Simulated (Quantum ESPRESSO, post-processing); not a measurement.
# 1T-PtSe2, 1 layer, rectangular cell, stepped through strain along the second axis, part 2 of 2

Wanted: a table for 1T-PtSe2, 1 layer, rectangular cell against strain along the second axis, and what can be fitted to it.

Quantum ESPRESSO 7.5; plane-wave DFT, PBE, GBRV ultrasoft pseudopotentials.

So far. Step 7 (Relaxation with pw.x, -3 %): The relaxation lowers the energy by 6 meV an atom. Step 9 (Relaxing the ions, 3 %): The relaxation lowers the energy by 4 meV an atom.

**10. SCF with pw.x, 3 %**

m7.scf.in

```
&control
  prefix = 'm7.scf'
  outdir = './out'
  pseudo_dir = './pseudo'
  calculation = 'scf'
  tprnfor = .true.
/
&system
  ibrav = 0
  nat = 6
  ntyp = 2
  ecutwfc = 40
  ecutrho = 200
  occupations = 'smearing'
  smearing = 'fd'
  degauss = 0.002
  nbnd = 32
/
&electrons
  conv_thr = 1e-09
  mixing_beta = 0.4
  electron_maxstep = 120
  mixing_mode = 'plain'
/
ATOMIC_SPECIES
  Se  78.9710  se_pbe_v1.uspp.F.UPF
  Pt  195.0840  pt_pbe_v1.4.uspp.F.UPF
CELL_PARAMETERS angstrom
  3.74538002400000 0.00000000000000 0.00000000000000
  0.00000000000000 6.68212402150000 0.00000000000000
  0.00000000000000 0.00000000000000 17.26771779500000
ATOMIC_POSITIONS crystal
  Se  0.500000000000 0.169212149900 0.426004266000
  Se  0.000000000100 0.669212181500 0.426004263400
  Pt  0.000000000000 0.000000000000 0.500000000000
  Pt  0.500000000000 0.500000000000 0.500000000000
  Se  0.000000000000 0.330787818600 0.573995736600
  Se  0.500000000000 0.830787850100 0.573995734000
K_POINTS automatic
  8 4 1 0 0 0
```

Started as:

```
$ OMP_NUM_THREADS=1 mpirun -n 4 pw.x -nk 2 -in m7.scf.in > m7.scf.out
```

Run time: 60 s. Hardware: 4 MPI ranks of Arm Neoverse V1, shared host; peak memory 0.75 GiB.

Numbers from this step:

```
free energy                          : -8108.5676 eV
Fermi energy                         : -0.6089 eV
valence top, on the run's zero       : -1.209 eV
conduction bottom, on the run's zero : 0.02500 eV
gap by band count                    : 1.234 eV
```

**11. Relaxing the ions, 4 %**

m8.relax.in

```
&control
  prefix = 'm8.relax'
  outdir = './out'
  pseudo_dir = './pseudo'
  nstep = 40
  forc_conv_thr = 0.0003
  calculation = 'relax'
  tstress = .true.
/
&system
  ibrav = 0
  nat = 6
  ntyp = 2
  ecutwfc = 50
  ecutrho = 250
  occupations = 'smearing'
  smearing = 'fd'
  degauss = 0.002
/
&electrons
  conv_thr = 1e-09
  mixing_beta = 0.4
  electron_maxstep = 120
  mixing_mode = 'plain'
/
&ions
/
ATOMIC_SPECIES
  Se  78.9710  se_pbe_v1.uspp.F.UPF
  Pt  195.0840  pt_pbe_v1.4.uspp.F.UPF
CELL_PARAMETERS angstrom
  3.74538002400000 0.00000000000000 0.00000000000000
  0.00000000000000 6.74699901200000 0.00000000000000
  0.00000000000000 0.00000000000000 17.26771779500000
ATOMIC_POSITIONS crystal
  Se  0.500000000000 0.166646397300 0.424230697600
  Se  0.000000000100 0.666646432300 0.424230695500
  Pt  0.000000000000 0.000000000000 0.500000000000
  Pt  0.500000000000 0.500000000000 0.500000000000
  Se  0.000000000000 0.333353567800 0.575769304500
  Se  0.500000000000 0.833353602700 0.575769302400
K_POINTS automatic
  8 4 1 0 0 0
```

Started as:

```
$ OMP_NUM_THREADS=1 mpirun -n 4 pw.x -nk 2 -in m8.relax.in > m8.relax.out
```

Wall time 7.9 min (4 MPI ranks); peak memory 1.1 GiB.

Relaxation path:

```tsv
step	energy less that of the first step (eV)	largest force (eV/Å)
1	0.0000	0.4342
2	-0.0140	0.3506
3	-0.0260	0.2583
4	-0.0371	0.1198
5	-0.0400	0.0359
6	-0.0401	0.0295
7	-0.0402	0.0229
8	-0.0403	0.0128
9	-0.0403	0.0001
```

The atoms that moved most (Å):

```tsv
atom	dx	dy	dz	length
Se6	0.000	-0.023	-0.040	0.046
Se1	0.000	0.023	0.040	0.046
Se2	0.000	0.023	0.040	0.046
Se5	0.000	-0.023	-0.040	0.046
```

The relaxed structure:

```xyz
6
Lattice="3.7454 0.0000 0.0000 0.0000 6.7470 0.0000 0.0000 0.0000 17.2677" Properties=species:S:1:pos:R:3
Se    1.8727    1.1474    7.3654
Se    0.0000    4.5209    7.3654
Pt    0.0000    0.0000    8.6339
Pt    1.8727    3.3735    8.6339
Se    0.0000    2.2261    9.9023
Se    1.8727    5.5996    9.9023
```

The relaxation lowers the energy by 7 meV an atom.

Numbers from this step:

* free energy: -8108.5730 eV
* Fermi energy: -0.6365 eV

**12. Ground state, 4 %**

m8.scf.in

```
&control
  prefix = 'm8.scf'
  outdir = './out'
  pseudo_dir = './pseudo'
  calculation = 'scf'
  tprnfor = .true.
/
&system
  ibrav = 0
  nat = 6
  ntyp = 2
  ecutwfc = 40
  ecutrho = 200
  occupations = 'smearing'
  smearing = 'fd'
  degauss = 0.002
  nbnd = 32
/
&electrons
  conv_thr = 1e-09
  mixing_beta = 0.4
  electron_maxstep = 120
  mixing_mode = 'plain'
/
ATOMIC_SPECIES
  Se  78.9710  se_pbe_v1.uspp.F.UPF
  Pt  195.0840  pt_pbe_v1.4.uspp.F.UPF
CELL_PARAMETERS angstrom
  3.74538002400000 0.00000000000000 0.00000000000000
  0.00000000000000 6.74699901200000 0.00000000000000
  0.00000000000000 0.00000000000000 17.26771779500000
ATOMIC_POSITIONS crystal
  Se  0.500000000000 0.170067774100 0.426541775100
  Se  0.000000000100 0.670067785100 0.426541769700
  Pt  0.000000000000 0.000000000000 0.500000000000
  Pt  0.500000000000 0.500000000000 0.500000000000
  Se  0.000000000000 0.329932215000 0.573458230300
  Se  0.500000000000 0.829932225900 0.573458224900
K_POINTS automatic
  8 4 1 0 0 0
```

Started as:

```
$ OMP_NUM_THREADS=1 mpirun -n 4 pw.x -nk 2 -in m8.scf.in > m8.scf.out
```

It took 58 s on 4 MPI ranks; peak memory 0.81 GiB; 3.9 min of CPU time.

Read from the output:

```
free energy                          : -8108.5309 eV
Fermi energy                         : -0.6312 eV
valence top, on the run's zero       : -1.217 eV
conduction bottom, on the run's zero : -0.04826 eV
gap by band count                    : 1.169 eV
```

**13. The series side by side**

The series in one table, energies over the lowest:

```tsv
strain along the second axis	energy (eV)	gap along the path (eV)	upper vacuum level over the valence top of the mesh (eV)	lower vacuum level over that top (eV)
-4 %	0.0907	1.165	5.41	5.41
-3 %	0.0512	1.224	5.493	5.493
-2 %	0.0229	1.277	5.574	5.574
-1 %	0.0059	1.329	5.654	5.654
0 %	0.0000	1.375	5.729	5.729
1 %	0.0051	1.322	5.728	5.728
2 %	0.0209	1.264	5.694	5.694
3 %	0.0474	1.202	5.66	5.66
4 %	0.0842	1.141	5.627	5.627
```

**14. A check by hand**

A parabola through the energies within ±2 % has E = 54.75 eV × ε² -0.048 eV × ε; for the curvature, over A = 24.298 Å² this is 54.75 × 2/24.298 × 16.02 = 72 N/m.

**15. Results**

| Quantity | Value |
| --- | --- |
| in-plane stiffness along the strain | 72 N/m |
| gap along the path, at -4 % and at 4 % | 1.17, 1.14 eV |
| upper vacuum level over the valence top of the mesh, at -4 % and at 4 % | 5.41, 5.63 eV |
| lower vacuum level over that top, at -4 % and at 4 % | 5.41, 5.63 eV |

**Reading.** The series holds 9 members; in-plane stiffness along the strain: 72 N/m (PBE, GBRV ultrasoft). The energy is lowest near zero strain. From -4 % to 4 % the gap along the path goes from 1.17 to 1.14 eV by way of 1.38 at 0 %. From -4 % to 4 % the upper vacuum level over the valence top of the mesh goes from 5.41 to 5.63 eV by way of 5.73 at 0 %. From -4 % to 4 % the lower vacuum level over that top goes from 5.41 to 5.63 eV by way of 5.73 at 0 %. Semilocal gaps are too small; the 1×1 cell can't ripple over many cells under compression as a free sheet would. No spin-orbit coupling.

[Logs are printed without paths, hosts, clocks, repeated set-up lines and the standing remarks that a program may print on its own settings, such as how far it seeks lower states.]

[Hosts, paths, dates, database ids (printed as entryN), source tags and the programs' standing remarks are cut or masked in the printed files.]

[Maps of the electrostatic potential energy from the unnamed code leave out the sawtooth potential of an applied field or a dipole correction, so their vacuum need not be flat; planar profiles and work functions include it.]
